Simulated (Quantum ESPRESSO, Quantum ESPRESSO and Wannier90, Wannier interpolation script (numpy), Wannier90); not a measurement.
## 1T WSSe monolayer: spin Hall conductivity from Wannier functions

Aim: the intrinsic spin Hall conductivity of 1T WSSe monolayer and its change with filling.

Program: Quantum ESPRESSO and Wannier90. Level of theory: PBE, plane waves, spinors with spin–orbit coupling; Wannier interpolation. Results are calculated unless marked as measured.

### Step 1. Set-up

The cell holds 3 atoms: 1 W, 1 S and 1 Se. Cell: a = 3.766 Å, b = 3.766 Å, c = 16.160 Å, α = 90.0°, β = 90.0°, γ = 120.0°. own sheet built from covalent radii, 13 A of vacuum; start for a relaxation. Vacuum lies along c.

 

### Step 2. Coarse relaxation

The built sheet is only a guess, so atoms and in-plane cell are relaxed first, cheaply: no spin–orbit coupling and a coarse mesh. The height of the cell is held.

File relax.in:

```
&control
  calculation = 'vc-relax', prefix = 'w', outdir = './tmp', pseudo_dir = './pseudo', forc_conv_thr = 2e-03, etot_conv_thr = 1e-5, nstep = 45
/
&system
  ibrav = 0, nat = 3, ntyp = 3
  ecutwfc = 77
  occupations = 'smearing', smearing = 'fd', degauss = 0.003675
/
&electrons
  conv_thr = 1e-09, mixing_beta = 0.4, electron_maxstep = 100
/
&ions
/
&cell
  cell_dofree = '2Dxy', press_conv_thr = 2.0
/
CELL_PARAMETERS angstrom
 3.7661400000 0.0000000000 0.0000000000
 -1.8830700000 3.2615730000 0.0000000000
 0.0000000000 0.0000000000 16.1600000000
ATOMIC_SPECIES
 W 1.0 W.upf
 S 1.0 S.upf
 Se 1.0 Se.upf
ATOMIC_POSITIONS crystal
 W 0.0000000000 0.0000000000 0.5051604500
 S 0.3333333300 0.6666666700 0.5952323100
 Se 0.6666666700 0.3333333300 0.3996072400
K_POINTS automatic
 5 5 1 0 0 0
```

Launch:

```console
$ OMP_NUM_THREADS=1 mpirun -n 4 pw.x -nk 4 -in relax.in > relax.out
```

The program printed:

```text
[excerpt: banner, timings and solver notes left out]
Program PWSCF v.7.5 starts
     bravais-lattice index     =            0
     lattice parameter (alat)  =       7.1170  a.u.
     unit-cell volume          =    1339.5580 (a.u.)^3
     number of atoms/cell      =            3
     number of atomic types    =            3
     number of electrons       =        36.00
     number of Kohn-Sham states=           22
[...]
Called by electrons:
     Called by c_bands:
     Called by *egterg:
     Called by h_psi:
                                        0.00s GPU  (    1359 calls)
     General routines
     Parallel routines
=------------------------------------------------------------------------------=
   JOB DONE.
=------------------------------------------------------------------------------=
=------------------------------------------------------------------------------=
   JOB DONE.
=------------------------------------------------------------------------------=
[key lines of the parts left out:]
!    total energy              =    -416.34146498 Ry
the Fermi energy is     2.0405 ev
convergence has been achieved in  13 iterations
```

The job ended after 2.8 min (4 MPI ranks of Arm Neoverse V2, shared host).

Over 14 geometries the lattice constant goes from 3.766 to 3.236 Å and the thickness between the outer atoms from 3.16 to 3.32 Å; the total force ends at 0.0036 eV/Å.

### Step 3. Relaxation

A finer mesh and a tighter force limit finish the relaxation; a new start also renews the basis for the changed cell.

File relax.in:

```
&control
  calculation = 'vc-relax', prefix = 'w', outdir = './tmp', pseudo_dir = './pseudo', forc_conv_thr = 4e-04, etot_conv_thr = 1e-5, nstep = 45
/
&system
  ibrav = 0, nat = 3, ntyp = 3
  ecutwfc = 77
  occupations = 'smearing', smearing = 'fd', degauss = 0.003675
/
&electrons
  conv_thr = 1e-09, mixing_beta = 0.4, electron_maxstep = 100
/
&ions
/
&cell
  cell_dofree = '2Dxy', press_conv_thr = 0.5
/
CELL_PARAMETERS angstrom
 3.2358850214 0.0000000000 0.0000000000
 -1.6179425107 2.8023586323 0.0000000000
 0.0000000000 0.0000000000 16.1600000000
ATOMIC_SPECIES
 W 1.0 W.upf
 S 1.0 S.upf
 Se 1.0 Se.upf
ATOMIC_POSITIONS crystal
 W -0.0000000000 -0.0000000000 0.5055922833
 S 0.3333333333 0.6666666667 0.5998357658
 Se 0.6666666667 0.3333333333 0.3945719509
K_POINTS automatic
 8 8 1 0 0 0
```

The program printed:

```text
[excerpt: banner, timings and solver notes left out]
[banner, memory and clock lines left out]
     bravais-lattice index     =            0
     lattice parameter (alat)  =       6.1149  a.u.
     unit-cell volume          =     988.9054 (a.u.)^3
     number of atoms/cell      =            3
     number of atomic types    =            3
     number of electrons       =        36.00
     number of Kohn-Sham states=           22
[...]
total   stress  (Ry/bohr**3)                   (kbar)     P=       -0.64
  -0.00000139   0.00000000   0.00000000           -0.21        0.00        0.00
  -0.00000000  -0.00000139   0.00000000           -0.00       -0.21        0.00
   0.00000000   0.00000000  -0.00001025            0.00        0.00       -1.51
     XML data file, charge density, pseudopotentials, collected wavefunctions
                                        0.00s GPU  (     626 calls)
                                        0.00s GPU  (     626 calls)
[key lines of the parts left out:]
!    total energy              =    -416.34065595 Ry
the Fermi energy is     2.2299 ev
convergence has been achieved in  14 iterations
```

Wall time 60 s (4 MPI ranks).

Over 4 geometries the lattice constant goes from 3.236 to 3.236 Å and the thickness between the outer atoms from 3.32 to 3.32 Å; the total force ends at 0.0027 eV/Å.

### Step 4. The state with spin–orbit coupling

A spin Hall current needs spin–orbit coupling here, so the states are spinors from the start. The run fixes the density and the energy scale for the windows of the Wannier step.

File scf.in:

```
&control
  calculation = 'scf', prefix = 'w', outdir = './tmp', pseudo_dir = './pseudo'
/
&system
  ibrav = 0, nat = 3, ntyp = 3
  ecutwfc = 88
  occupations = 'smearing', smearing = 'fd', degauss = 0.003675
  nbnd = 49
  noncolin = .true., lspinorb = .true.
/
&electrons
  conv_thr = 1e-09, mixing_beta = 0.4, mixing_mode = 'TF', electron_maxstep = 100
/
CELL_PARAMETERS angstrom
 3.23557436 0.00000000 0.00000000
 -1.61778718 2.80208959 0.00000000
 0.00000000 0.00000000 16.16000000
ATOMIC_SPECIES
 W 1.0 W.upf
 S 1.0 S.upf
 Se 1.0 Se.upf
ATOMIC_POSITIONS crystal
 W -0.00000000 -0.00000000 0.50486881
 S 0.33333333 0.66666667 0.60027779
 Se 0.66666667 0.33333333 0.39485340
K_POINTS automatic
 8 8 1 0 0 0
```

Launch:

```console
$ OMP_NUM_THREADS=1 mpirun -n 4 pw.x -nk 4 -in scf.in > scf.out
```

The program printed:

```text
[excerpt: banner, timings and solver notes left out]
[banner, memory and clock lines left out]
     bravais-lattice index     =            0
     lattice parameter (alat)  =       6.1143  a.u.
     unit-cell volume          =     988.7155 (a.u.)^3
     number of atoms/cell      =            3
     number of atomic types    =            3
     number of electrons       =        36.00
     number of Kohn-Sham states=           49
     kinetic-energy cutoff     =      88.0000  Ry
     charge density cutoff     =     352.0000  Ry
     scf convergence threshold =      1.0E-09
     mixing beta               =       0.4000
     number of iterations used =            8  TF        mixing
     Exchange-correlation= PBE
                           (   1   4   3   4   0   0   0)
     Non magnetic calculation with spin-orbit
     celldm(1)=   6.114349  celldm(2)=   0.000000  celldm(3)=   0.000000
     celldm(4)=   0.000000  celldm(5)=   0.000000  celldm(6)=   0.000000
     crystal axes: (cart. coord. in units of alat)
               a(1) = (   1.000000   0.000000   0.000000 )
               a(2) = (  -0.500000   0.866025   0.000000 )
               a(3) = (   0.000000   0.000000   4.994476 )
     reciprocal axes: (cart. coord. in units 2 pi/alat)
               b(1) = (  1.000000  0.577350 -0.000000 )
               b(2) = (  0.000000  1.154701  0.000000 )
               b(3) = (  0.000000 -0.000000  0.200221 )
     PseudoPot. # 1 for W  read from file:
     ./pseudo/W.upf
     Pseudo is Norm-conserving + core correction, Zval = 14.0
     Generated using ONCVPSP code by D. R. Hamann
     PseudoPot. # 2 for S  read from file:
     ./pseudo/S.upf
     Pseudo is Norm-conserving + core correction, Zval =  6.0
     Generated using ONCVPSP code by D. R. Hamann
     PseudoPot. # 3 for Se read from file:
     ./pseudo/Se.upf
     Pseudo is Norm-conserving + core correction, Zval = 16.0
     Generated using ONCVPSP code by D. R. Hamann
     atomic species   valence    mass     pseudopotential
     W                14.00     1.00000     W ( 1.00)
     S                 6.00     1.00000     S ( 1.00)
     Se               16.00     1.00000     Se( 1.00)
      6 Sym. Ops. (no inversion) found
   Cartesian axes
     site n.     atom                  positions (alat units)
         1        W      tau(   1) = (   0.0000000   0.0000000   2.5215554  )
[... cut ...]
     5.0162   5.0691   5.1966   5.3090   7.0229   7.0305   7.6669   7.6824
     8.4708
          k = 0.1250 0.3608 0.0000 ( 13787 PWs)   bands (ev):
   -72.4183 -72.4183 -46.7126 -46.7124 -46.6773 -46.6773 -45.8260 -45.8254
   -45.7987 -45.7977 -45.7801 -45.7794 -43.8495 -43.8490 -34.1737 -34.1702
   -34.0429 -34.0422 -11.7991 -11.7666 -11.3954 -11.3286  -3.7033  -3.6890
    -3.1955  -3.1806  -2.8046  -2.7580  -1.8985  -1.7826  -0.9661  -0.8537
    -0.4671  -0.4088   1.3488   1.4436   2.4840   2.6381   3.8405   3.9554
     4.7776   4.8765   5.9536   6.1134   8.0060   8.0307   8.2230   8.2427
     8.7571
          k = 0.1250 0.5052 0.0000 ( 13781 PWs)   bands (ev):
   -72.4150 -72.4150 -46.7122 -46.7119 -46.6772 -46.6772 -45.8253 -45.8247
   -45.7994 -45.7979 -45.7798 -45.7793 -43.8622 -43.8620 -34.2303 -34.2268
   -34.0464 -34.0453 -11.3373 -11.3346 -10.8861 -10.8621  -4.7558  -4.7519
    -3.4669  -3.4202  -2.4884  -2.4801  -2.1076  -1.9950  -1.2316  -1.0781
    -0.8916  -0.8420   1.2861   1.3219   3.2932   3.3935   4.2536   4.3131
     5.1039   5.2012   6.2050   6.2467   7.5831   7.6470   7.8783   7.9291
     9.6126
          k = 0.2500 0.4330 0.0000 ( 13791 PWs)   bands (ev):
   -72.4150 -72.4150 -46.7122 -46.7119 -46.6772 -46.6772 -45.8253 -45.8246
   -45.7997 -45.7976 -45.7800 -45.7792 -43.8622 -43.8618 -34.2181 -34.2127
   -34.0607 -34.0591 -11.2028 -11.1530 -11.1111 -11.0253  -4.0733  -4.0600
    -3.5108  -3.4714  -2.5199  -2.4437  -2.1505  -2.0681  -1.9932  -1.9868
    -1.0819  -1.0505   2.0002   2.2255   2.3050   2.5193   4.2718   4.3296
     4.5909   4.7273   6.5268   6.5347   7.9477   7.9895   8.9324   8.9594
     9.1621
          k = 0.2500 0.5774 0.0000 ( 13799 PWs)   bands (ev):
   -72.4136 -72.4136 -46.7121 -46.7117 -46.6772 -46.6772 -45.8250 -45.8243
   -45.8001 -45.7976 -45.7799 -45.7791 -43.8674 -43.8672 -34.2355 -34.2288
   -34.0693 -34.0672 -11.0306 -11.0200 -10.8074 -10.7796  -4.2973  -4.2908
    -3.5673  -3.4744  -2.9043  -2.8563  -2.1373  -2.0893  -1.9771  -1.9378
    -1.3904  -1.3709   2.0505   2.1021   3.0454   3.1757   3.5613   3.6984
     5.1967   5.3127   6.1189   6.2313   7.5845   7.6372   8.9973   9.0872
    10.0838
     the Fermi energy is     2.2343 ev
!    total energy              =    -416.58923432 Ry
     estimated scf accuracy    <          6.1E-10 Ry
     smearing contrib. (-TS)   =      -0.00072226 Ry
     internal energy E=F+TS    =    -416.58851207 Ry
     The total energy is F=E-TS. E is the sum of the following terms:
     one-electron contribution =   -1465.71821872 Ry
     hartree contribution      =     731.26699594 Ry
     xc contribution           =     -88.00900937 Ry
     ewald contribution        =     405.87172008 Ry
     convergence has been achieved in  30 iterations
     XML data file, charge density, pseudopotentials, collected wavefunctions
                                        0.00s GPU  (     590 calls)
                                        0.00s GPU  (     590 calls)
```

Wall time 3.4 min (4 MPI ranks).

Read from the output:

| Quantity | Value |
| --- | --- |
| Fermi energy | 2.234 eV |

The run, held to time reversal, converged; its Fermi energy lies at 2.23 eV on this program's zero.

### Step 5. Reference path

A path that lies mostly off the mesh serves as the test of the interpolation.

File bands.in:

```
&control
  calculation = 'bands', prefix = 'w', outdir = './tmp', pseudo_dir = './pseudo', verbosity = 'low'
/
&system
  ibrav = 0, nat = 3, ntyp = 3
  ecutwfc = 88
  occupations = 'smearing', smearing = 'fd', degauss = 0.003675
  nbnd = 49
  noncolin = .true., lspinorb = .true.
/
&electrons
  conv_thr = 1e-09, mixing_beta = 0.4, mixing_mode = 'TF', electron_maxstep = 100, diago_full_acc = .true.
/
CELL_PARAMETERS angstrom
 3.23557436 0.00000000 0.00000000
 -1.61778718 2.80208959 0.00000000
 0.00000000 0.00000000 16.16000000
ATOMIC_SPECIES
 W 1.0 W.upf
 S 1.0 S.upf
 Se 1.0 Se.upf
ATOMIC_POSITIONS crystal
 W -0.00000000 -0.00000000 0.50486881
 S 0.33333333 0.66666667 0.60027779
 Se 0.66666667 0.33333333 0.39485340
K_POINTS crystal_b
4
 0.00000000 0.00000000 0.00000000 10
 0.50000000 0.00000000 0.00000000 10
 0.33333333 0.33333333 0.00000000 10
 0.00000000 0.00000000 0.00000000 10
```

Launch:

```console
$ OMP_NUM_THREADS=1 mpirun -n 4 pw.x -nk 4 -in bands.in > bands.out
```

The program printed:

```text
[excerpt: banner, timings and solver notes left out]
[banner, memory and clock lines left out]
     bravais-lattice index     =            0
     lattice parameter (alat)  =       6.1143  a.u.
     unit-cell volume          =     988.7155 (a.u.)^3
     number of atoms/cell      =            3
     number of atomic types    =            3
     number of electrons       =        36.00
     number of Kohn-Sham states=           49
     kinetic-energy cutoff     =      88.0000  Ry
     charge density cutoff     =     352.0000  Ry
     Exchange-correlation= PBE
[...]
-72.4281 -72.4281 -46.7136 -46.7136 -46.6773 -46.6773 -45.8276 -45.8276
   -45.7969 -45.7969 -45.7801 -45.7801 -43.8107 -43.8107 -34.0459 -34.0459
   -33.9827 -33.9827 -13.2474 -13.2474 -11.9503 -11.9503  -4.7817  -4.7817
    -1.6233  -1.6233  -1.4787  -1.4787  -1.1875  -1.1875   1.1347   1.1347
     1.5767   1.5767   1.6979   1.6979   2.1403   2.1403   2.4221   2.4221
     5.6305   5.6305   5.7383   5.7383   5.9774   5.9774   6.6728   6.6728
     7.4123
     XML data file, pseudopotentials, collected wavefunctions
                                        0.00s GPU  (     846 calls)
                                        0.00s GPU  (     846 calls)
```

It took 3.6 min on 4 MPI ranks; 15 min of CPU time.

### Step 6. States on the Wannier mesh

This interface needs every point of a uniform mesh, without symmetry, and many empty states for the outer window.

File nscf.in:

```
&control
  calculation = 'nscf', prefix = 'w', outdir = './tmp', pseudo_dir = './pseudo', verbosity = 'low'
/
&system
  ibrav = 0, nat = 3, ntyp = 3
  ecutwfc = 88
  occupations = 'smearing', smearing = 'fd', degauss = 0.003675
  nbnd = 112
  noncolin = .true., lspinorb = .true.
  nosym = .true., noinv = .true.
/
&electrons
  conv_thr = 1e-09, mixing_beta = 0.4, mixing_mode = 'TF', electron_maxstep = 100, diago_full_acc = .true.
/
CELL_PARAMETERS angstrom
 3.23557436 0.00000000 0.00000000
 -1.61778718 2.80208959 0.00000000
 0.00000000 0.00000000 16.16000000
ATOMIC_SPECIES
 W 1.0 W.upf
 S 1.0 S.upf
 Se 1.0 Se.upf
ATOMIC_POSITIONS crystal
 W -0.00000000 -0.00000000 0.50486881
 S 0.33333333 0.66666667 0.60027779
 Se 0.66666667 0.33333333 0.39485340
K_POINTS crystal
25
 0.0000000000 0.0000000000 0.0000000000 0.04000000
 0.0000000000 0.2000000000 0.0000000000 0.04000000
 0.0000000000 0.4000000000 0.0000000000 0.04000000
 ... (the rest of the uniform mesh)
```

Launch:

```console
$ OMP_NUM_THREADS=1 mpirun -n 4 pw.x -nk 4 -in nscf.in > nscf.out
```

The program printed:

```text
[excerpt: banner, timings and solver notes left out]
[banner, memory and clock lines left out]
     bravais-lattice index     =            0
     lattice parameter (alat)  =       6.1143  a.u.
     unit-cell volume          =     988.7155 (a.u.)^3
     number of atoms/cell      =            3
     number of atomic types    =            3
     number of electrons       =        36.00
     number of Kohn-Sham states=          112
     kinetic-energy cutoff     =      88.0000  Ry
     charge density cutoff     =     352.0000  Ry
[...]
16.1373  16.1743  16.3939  16.4066  16.8569  16.8632  17.2027  17.2276
    17.4560  17.4931  17.5240  17.5425  18.0154  18.0273  18.6372  18.6546
    19.7330  19.7645  19.8927  19.9354  20.2127  20.2423  21.0232  21.0552
    21.5921  21.6647  21.7797  21.8096  22.2075  22.2597  22.4604  22.4727
    22.6488  22.6983  23.0428  23.1232  24.1931  24.2013  24.4488  24.4761
     the Fermi energy is     1.9974 ev
     (compare with:     2.2343 eV, computed in scf)
     XML data file, pseudopotentials, collected wavefunctions
                                        0.00s GPU  (     476 calls)
                                        0.00s GPU  (     476 calls)
```

Wall time 9 min (4 MPI ranks).

### Step 7. The interface to Wannier90

Overlaps between neighbouring points give spreads and the position operator; the spin matrices serve the spin current.

File pw2wan.in:

```
&inputpp
  outdir = './tmp', prefix = 'w', seedname = 'w'
  write_mmn = .true., write_amn = .true., write_spn = .true., spn_formatted = .true.
/
```

Launch:

```console
$ OMP_NUM_THREADS=1 mpirun -n 4 pw2wannier90.x -in pw2wan.in > pw2wannier90.out
```

The program printed:

```text
[excerpt: banner, timings and solver notes left out]
[banner, memory and clock lines left out]
     Reading nscf_save data
     ./tmp/w.save/
     IMPORTANT: XC functional enforced from input :
     Exchange-correlation= PBE
                           (   1   4   3   4   0   0   0)
     Any further DFT definition will be discarded
     Please, verify this is what you really want
     Reading collected, re-writing distributed wavefunctions
      Spin CASE ( non-collinear )
  Wannier mode is: standalone
  -----------------
  *** Reading nnkp
  -----------------
[...]
0.000000    0.000000    2.521561  2  1  1    1.000000
[... cut ...]
  *** Compute  A projections
  Number of local k points =       25
  AMN calculated
  ---------------
  *** Compute  M
  ---------------
  Number of local k points =       25
  MMN calculated
  ------------------
  *** Compute  Spin
  ------------------
  Number of local k points =       25
  SPIN calculated
  *** Orbital terms are not computed
  *** SHC terms are not computed
  ----------------
  *** Write bands
  ----------------
  *** Plot info is not printed
  *** Parity info is not printed
  ------------
  *** Stop pp
  ------------
     Internal routines:
     Internal routines:
```

It took 51 s on 4 MPI ranks.

(Part 1 of 3 ends here.)

[Logs and program files are shortened in this print: banners, set-up blocks, solver, clock and traceback lines can be left out without a mark of their own.]

[Logs are printed without paths, hosts, clocks, repeated set-up lines and the standing remarks that a program may print on its own settings, such as how far it seeks lower states.]

[Hosts, paths, dates, database ids (printed as entryN), source tags and the programs' standing remarks are cut or masked in the printed files.]

[Where a cell is said to come from a database of computed structures, the database is the Materials Project.]

[Lattice constants of own cells that a recipe calls measured were typed without a cited source.]
